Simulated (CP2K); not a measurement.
# NEXAFS of 2-vinylthiophene from linear-response TDDFT

Where do the core excitations of 2-vinylthiophene lie (C K edge), and which settings decide that?

Program: CP2K 2026.2. Level of theory: linear-response TDDFT with core-valence separation, all-electron GAPW. Results are calculated unless marked as measured.

Report form: the programs' logs are mostly left out.

### Step 1. The starting structure

Bond lengths: C1–C2 1.339 Å, C2–C3 1.426 Å, C3–C4 1.386 Å, C4–C5 1.426 Å, C5–C6 1.374 Å, C3–S7 1.728 Å, C6–S7 1.706 Å, C1–H8 1.086 Å, C1–H9 1.084 Å, C2–H10 1.088 Å, C4–H11 1.083 Å, C5–H12 1.083 Å, C6–H13 1.081 Å. Angles: C1–C2–C3 122.9°, C1–C2–H10 118.5°, C3–C2–H10 118.6°, C2–C1–H8 120.0°, C2–C1–H9 123.3°, H8–C1–H9 116.7°, C2–C3–C4 131.4°, C2–C3–S7 118.7°, C4–C3–S7 110.0°, C3–C4–C5 113.3°, C3–C4–H11 123.5°, C5–C4–H11 123.2°, C4–C5–C6 111.9°, C4–C5–H12 124.6°.

### Step 2. Relaxing the start structure

The start structure is a rough guess, built from the bonding pattern.

The input, run.inp:

```
&GLOBAL
  PROJECT mol
  RUN_TYPE GEO_OPT
  PRINT_LEVEL LOW
  PREFERRED_DIAG_LIBRARY SCALAPACK
&END GLOBAL
&MOTION
  &GEO_OPT
    OPTIMIZER BFGS
    MAX_ITER 60
    MAX_FORCE 6.0E-4
    MAX_DR 6.0E-3
    RMS_DR 3.0E-3
  &END GEO_OPT
&END MOTION
&FORCE_EVAL
  &DFT
    BASIS_SET_FILE_NAME BASIS_MOLOPT_UZH
    POTENTIAL_FILE_NAME POTENTIAL_UZH
    CHARGE 0
    &MGRID
      CUTOFF 320
      REL_CUTOFF 40
    &END MGRID
    &SCF
      EPS_SCF 1.0E-6
      MAX_SCF 60
    &END SCF
    &XC
      &XC_FUNCTIONAL PBE
      &END XC_FUNCTIONAL
    &END XC
  &END DFT
  &SUBSYS
    &CELL
      ABC 14 14 14
      PERIODIC XYZ
    &END CELL
    &TOPOLOGY
      &CENTER_COORDINATES
      &END CENTER_COORDINATES
    &END TOPOLOGY
    &COORD
      C    -2.488500    0.191300    0.104900
      C    -1.501000   -0.660900    0.407500
      C    -0.126100   -0.366900    0.172300
      C     0.492500    0.749200   -0.369800
      C     1.912800    0.635700   -0.427700
      C     2.351400   -0.566900    0.072100
      S     1.060100   -1.546900    0.605200
      H    -3.520600   -0.081300    0.304400
      H    -2.319100    1.165200   -0.339900
      H    -1.760200   -1.619700    0.852500
      H    -0.046800    1.622000   -0.715800
      H     2.575400    1.398900   -0.816700
      H     3.370300   -0.919800    0.151000
    &END COORD
    &KIND C
      BASIS_SET TZV2P-MOLOPT-PBE-GTH-q4
      POTENTIAL GTH-PBE-q4
    &END KIND
    &KIND S
      BASIS_SET TZV2P-MOLOPT-PBE-GTH-q6
      POTENTIAL GTH-PBE-q6
    &END KIND
    &KIND H
      BASIS_SET TZV2P-MOLOPT-PBE-GTH-q1
      POTENTIAL GTH-PBE-q1
    &END KIND
  &END SUBSYS
&END FORCE_EVAL
```

On the command line:

```bash
$ OMP_NUM_THREADS=2 cp2k.psmp -i run.inp -o run.out
```

It took 5.4 min on 2 threads of Arm Neoverse V1, shared host; peak memory 1.6 GiB; 9.1 min of CPU time.

The optimisation converged. Bond lengths (Å): C1–C2 1.346, C2–C3 1.454, C3–C4 1.388, C3–S7 1.737, C4–C5 1.416, C5–C6 1.381, C6–S7 1.712, C–H 1.085 to 1.093.

### Step 3. C K edge, PBEh(45%), aug-cc-pVDZ

One atom of each bonding pattern is excited: C1 (bonded to C and 2 H), C2 (bonded to 2 C and H), C3 (bonded to 2 C and S), C4 (bonded to 2 C and H), C5 (bonded to 2 C and H) and C6 (bonded to C, S and H).

The input, run.inp:

```
&GLOBAL
  PROJECT mol
  RUN_TYPE ENERGY
  PRINT_LEVEL LOW
  PREFERRED_DIAG_LIBRARY SCALAPACK
&END GLOBAL
&FORCE_EVAL
  &DFT
    BASIS_SET_FILE_NAME EMSL_BASIS_SETS
    POTENTIAL_FILE_NAME POTENTIAL
    AUTO_BASIS RI_XAS MEDIUM
    CHARGE 0
    &MGRID
      CUTOFF 300
      REL_CUTOFF 50
      NGRIDS 5
    &END MGRID
    &QS
      METHOD GAPW
    &END QS
    &POISSON
      PERIODIC NONE
      PSOLVER WAVELET
    &END POISSON
    &SCF
      SCF_GUESS ATOMIC
      EPS_SCF 1.0E-07
      MAX_SCF 60
    &END SCF
    &XC
      &XC_FUNCTIONAL
        &HYB_GGA_XC_PBEH
          _BETA 0.45
        &END HYB_GGA_XC_PBEH
      &END XC_FUNCTIONAL
      &HF
        FRACTION 0.45
        &MEMORY
          MAX_MEMORY 4800
        &END MEMORY
      &END HF
    &END XC
    &XAS_TDP
      &DONOR_STATES
        DEFINE_EXCITED BY_INDEX
        ATOM_LIST 1 2 3 4 5 6
        STATE_TYPES 1s 1s 1s 1s 1s 1s
        N_SEARCH 11
        LOCALIZE
      &END DONOR_STATES
      TAMM_DANCOFF T
      N_EXCITED 30
      GRID C 150 200
      &KERNEL
        RI_REGION 3
        &XC_FUNCTIONAL
          &HYB_GGA_XC_PBEH
            _BETA 0.45
          &END HYB_GGA_XC_PBEH
        &END XC_FUNCTIONAL
        &EXACT_EXCHANGE
          FRACTION 0.45
        &END EXACT_EXCHANGE
      &END KERNEL
    &END XAS_TDP
    &LOCALIZE
    &END LOCALIZE
  &END DFT
  &SUBSYS
    &CELL
      ABC 15 15 15
      PERIODIC NONE
    &END CELL
    &TOPOLOGY
      &CENTER_COORDINATES
      &END CENTER_COORDINATES
    &END TOPOLOGY
    &COORD
      C    -2.546739    0.189272    0.106515
      C    -1.518226   -0.629323    0.396174
      C    -0.109007   -0.354087    0.169493
      C     0.524388    0.756095   -0.372827
      C     1.933482    0.626832   -0.425066
      C     2.377838   -0.580333    0.077228
      S     1.070744   -1.550103    0.609725
      H    -3.571244   -0.112683    0.316265
      H    -2.402444    1.172481   -0.341807
      H    -1.741901   -1.600885    0.844947
      H    -0.016489    1.633353   -0.721909
      H     2.601578    1.391097   -0.817154
      H     3.398020   -0.941716    0.158415
    &END COORD
    &KIND C
      BASIS_SET aug-cc-pVDZ
      POTENTIAL ALL
    &END KIND
    &KIND S
      BASIS_SET aug-cc-pVDZ
      POTENTIAL ALL
    &END KIND
    &KIND H
      BASIS_SET aug-cc-pVDZ
      POTENTIAL ALL
    &END KIND
  &END SUBSYS
&END FORCE_EVAL
```

It took 2.5 min on 2 threads; peak memory 2.9 GiB; 4.4 min of CPU time.

219 basis functions. The leading line of an atom is its first one with 35 % of the strongest within 2.5 eV of its lowest line over the strength cut. The first lines with a strength over 0.0015, states within 0.01 eV together:

```tsv
atom	energy (eV)	states	strength, one atom
C1 (bonded to C and 2 H)	280.57	1	0.0467
	284.13	1	0.0056
	284.51	1	0.0145
	284.98	1	0.0020
	285.28	1	0.0015
	285.57	1	0.0033
	285.71	1	0.0071
C2 (bonded to 2 C and H)	281.19	1	0.0438
	284.44	1	0.0139
	284.51	1	0.0108
	286.34	1	0.0051
	286.41	1	0.0021
	286.57	1	0.0022
	287.62	1	0.0050
C3 (bonded to 2 C and S)	281.93	1	0.0403
	284.30	1	0.0362
	284.93	1	0.0097
	286.21	1	0.0026
	286.25	1	0.0074
	287.37	1	0.0031
	287.89	1	0.0043
C4 (bonded to 2 C and H)	281.30	1	0.0414
	283.91	1	0.0072
	284.34	1	0.0099
	284.96	1	0.0015
	285.29	1	0.0024
	285.72	1	0.0079
	286.02	1	0.0022
C5 (bonded to 2 C and H)	281.83	1	0.0455
	283.23	1	0.0096
	284.36	1	0.0105
	285.00	1	0.0053
	285.46	1	0.0024
	285.98	2	0.0045
	286.23	1	0.0019
C6 (bonded to C, S and H)	281.73	1	0.0483
	284.43	1	0.0280
	284.96	2	0.0170
	285.94	1	0.0046
	286.26	1	0.0022
	286.54	1	0.0016
	286.60	1	0.0017
```

On this uncorrected scale the thresholds (GW2X ionisation energy less its shift, from the run below) lie at C1 286.0, C2 286.5, C3 287.0, C4 286.2, C5 286.2 and C6 286.8 eV; lines above them are discretised continuum.

Broadened with Gaussians of full width 0.5 eV, alike atoms added (oscillator strength per eV; rows of zeros left out):

```tsv
E (eV)	sum	C1	C2	C3
280.00	0.003	0.003	0.000	0.000
280.25	0.029	0.029	0.000	0.000
280.50	0.083	0.083	0.000	0.000
280.75	0.074	0.061	0.010	0.000
281.00	0.097	0.011	0.056	0.000
281.25	0.164	0.001	0.078	0.000
281.50	0.163	0.000	0.028	0.010
281.75	0.232	0.000	0.003	0.052
282.00	0.174	0.000	0.000	0.072
282.25	0.042	0.000	0.000	0.025
282.50	0.003	0.000	0.000	0.002
282.75	0.002	0.000	0.000	0.000
283.00	0.010	0.000	0.000	0.000
283.25	0.018	0.000	0.000	0.000
283.50	0.010	0.000	0.000	0.000
283.75	0.017	0.002	0.000	0.002
284.00	0.069	0.010	0.004	0.025
284.25	0.189	0.022	0.027	0.066
284.50	0.205	0.030	0.045	0.046
284.75	0.107	0.017	0.020	0.020
285.00	0.076	0.007	0.003	0.018
285.25	0.045	0.008	0.001	0.006
285.50	0.042	0.017	0.001	0.001
285.75	0.060	0.022	0.001	0.001
286.00	0.073	0.014	0.006	0.010
286.25	0.074	0.010	0.016	0.020
286.50	0.059	0.012	0.018	0.012
286.75	0.053	0.018	0.009	0.004
287.00	0.068	0.028	0.003	0.004
287.25	0.070	0.021	0.005	0.006
287.50	0.070	0.006	0.022	0.007
287.75	0.091	0.004	0.033	0.010
288.00	0.082	0.005	0.019	0.014
288.25	0.066	0.009	0.009	0.015
288.50	0.058	0.015	0.009	0.014
288.75	0.055	0.015	0.008	0.012
289.00	0.052	0.007	0.010	0.012
```

### Step 4. GW2X correction, C K edge

Changed: GW2X switched on. The orbitals of the earlier run with this functional and basis are copied in, so most of the SCF is skipped.

run.inp, as its differences from that of step 3:

```diff
@@ -25,3 +25,3 @@
     &SCF
-      SCF_GUESS ATOMIC
+      SCF_GUESS RESTART
       EPS_SCF 1.0E-07
@@ -64,2 +64,4 @@
       &END KERNEL
+      &GW2X
+      &END GW2X
     &END XAS_TDP
```

The job ended after 64 s (2 threads; peak memory 3.1 GiB; 1.9 min of CPU time).

The closing ENERGY line (-628.201 Ha) differs from the SCF total energy (-630.069 Ha); it is printed after the GW2X step and isn't used here.

Against PBEh(45%) in aug-cc-pVDZ, the leading lines move by +5.83 eV (C1, to 286.40), +5.84 eV (C2, to 287.03), +4.97 eV (C3, to 286.90), +5.60 eV (C4, to 286.90), +5.66 eV (C5, to 287.49) and +5.08 eV (C6, to 286.81).

```tsv
atom	GW2X shift (eV)	core ionisation energy (eV)	leading line (eV)	term value (eV)
C1	5.83	291.84	286.40	5.44
C2	5.85	292.34	287.03	5.31
C3	4.97	292.00	286.90	5.10
C4	5.60	291.78	286.90	4.88
C5	5.66	291.91	287.49	4.42
C6	5.08	291.92	286.81	5.11
```

### Step 5. Another basis, C K edge

Changed: basis from aug-cc-pVDZ to pc-2.

run.inp, as its differences from that of step 3:

```diff
@@ -93,3 +93,3 @@
     &KIND C
-      BASIS_SET aug-cc-pVDZ
+      BASIS_SET pc-2
       POTENTIAL ALL
@@ -97,3 +97,3 @@
     &KIND S
-      BASIS_SET aug-cc-pVDZ
+      BASIS_SET pc-2
       POTENTIAL ALL
@@ -101,3 +101,3 @@
     &KIND H
-      BASIS_SET aug-cc-pVDZ
+      BASIS_SET pc-2
       POTENTIAL ALL
```

The job ended after 3.4 min (2 threads; peak memory 4.8 GiB).

Against PBEh(45%) in aug-cc-pVDZ, the leading lines move by -0.32 eV (C1, to 280.25), -0.31 eV (C2, to 280.88), -0.28 eV (C3, to 281.65), -0.27 eV (C4, to 281.03), -0.32 eV (C5, to 281.51) and -0.31 eV (C6, to 281.42); the strength of C1's goes from 0.0467 to 0.0491. The next line of C1 over the strength cut lies 3.94 eV higher, against 3.56.

```tsv
atom	energy (eV)	states	strength, one atom
C1 (bonded to C and 2 H)	280.25	1	0.0491
	284.19	1	0.0094
	284.45	1	0.0196
	284.75	1	0.0017
C2 (bonded to 2 C and H)	280.88	1	0.0458
	284.21	1	0.0124
	284.25	1	0.0164
	286.18	1	0.0027
C3 (bonded to 2 C and S)	281.65	1	0.0420
	283.96	1	0.0361
	284.70	1	0.0108
	286.03	1	0.0083
C4 (bonded to 2 C and H)	281.03	1	0.0435
	283.65	1	0.0078
	284.31	1	0.0131
	284.83	1	0.0053
C5 (bonded to 2 C and H)	281.51	1	0.0474
	282.94	1	0.0106
	284.39	1	0.0167
	284.73	1	0.0063
C6 (bonded to C, S and H)	281.42	1	0.0504
	284.05	1	0.0290
	284.71	1	0.0025
	284.99	1	0.0198
```

### Step 6. The C K edge level by level

```tsv
level	exact exchange (%)	C1 (eV)	C2 (eV)	C3 (eV)	C4 (eV)	C5 (eV)	C6 (eV)
PBEh(45%)	45	280.57	281.19	281.93	281.30	281.83	281.73
PBEh(45%) + GW2X	45	286.40	287.03	286.90	286.90	287.49	286.81
```

Leading lines.

### Step 7. Results

```yaml
c_1s_ionisation_energy_pbeh_45_gw2x: C1 291.84, C2 292.34, C3 292.00, C4 291.78, C5 291.91 and C6 291.92 eV
c_k_edge_leading_lines_pbeh_45_gw2x: C1 286.40 eV, C2 287.03 eV, C3 286.90 eV, C4 286.90 eV, C5 287.49 eV and C6 286.81 eV
```

**Reading.** At PBEh(45%) + GW2X the leading lines run from C1 (bonded to C and 2 H) to C5 (bonded to 2 C and H) over 1.09 eV. Not shown: BHandHLYP at the C K edge, which gave a spurious low root or one that runs against the share of exact exchange. Lines are vertical, at one geometry, with no vibrational structure. GW2X ionisation energies and lines can be off by 1 to 2 eV either way, and a good line position may hide errors that cancel. These values hold no scalar relativity, about 0.1 eV for C 1s. Rydberg lines, and the discretised continuum above threshold, depend on the basis and the box.

[Logs are printed without paths, hosts, clocks, repeated set-up lines and the standing remarks that a program may print on its own settings, such as how far it seeks lower states.]

[Hosts, paths, dates, database ids (printed as entryN), source tags and the programs' standing remarks are cut or masked in the printed files.]
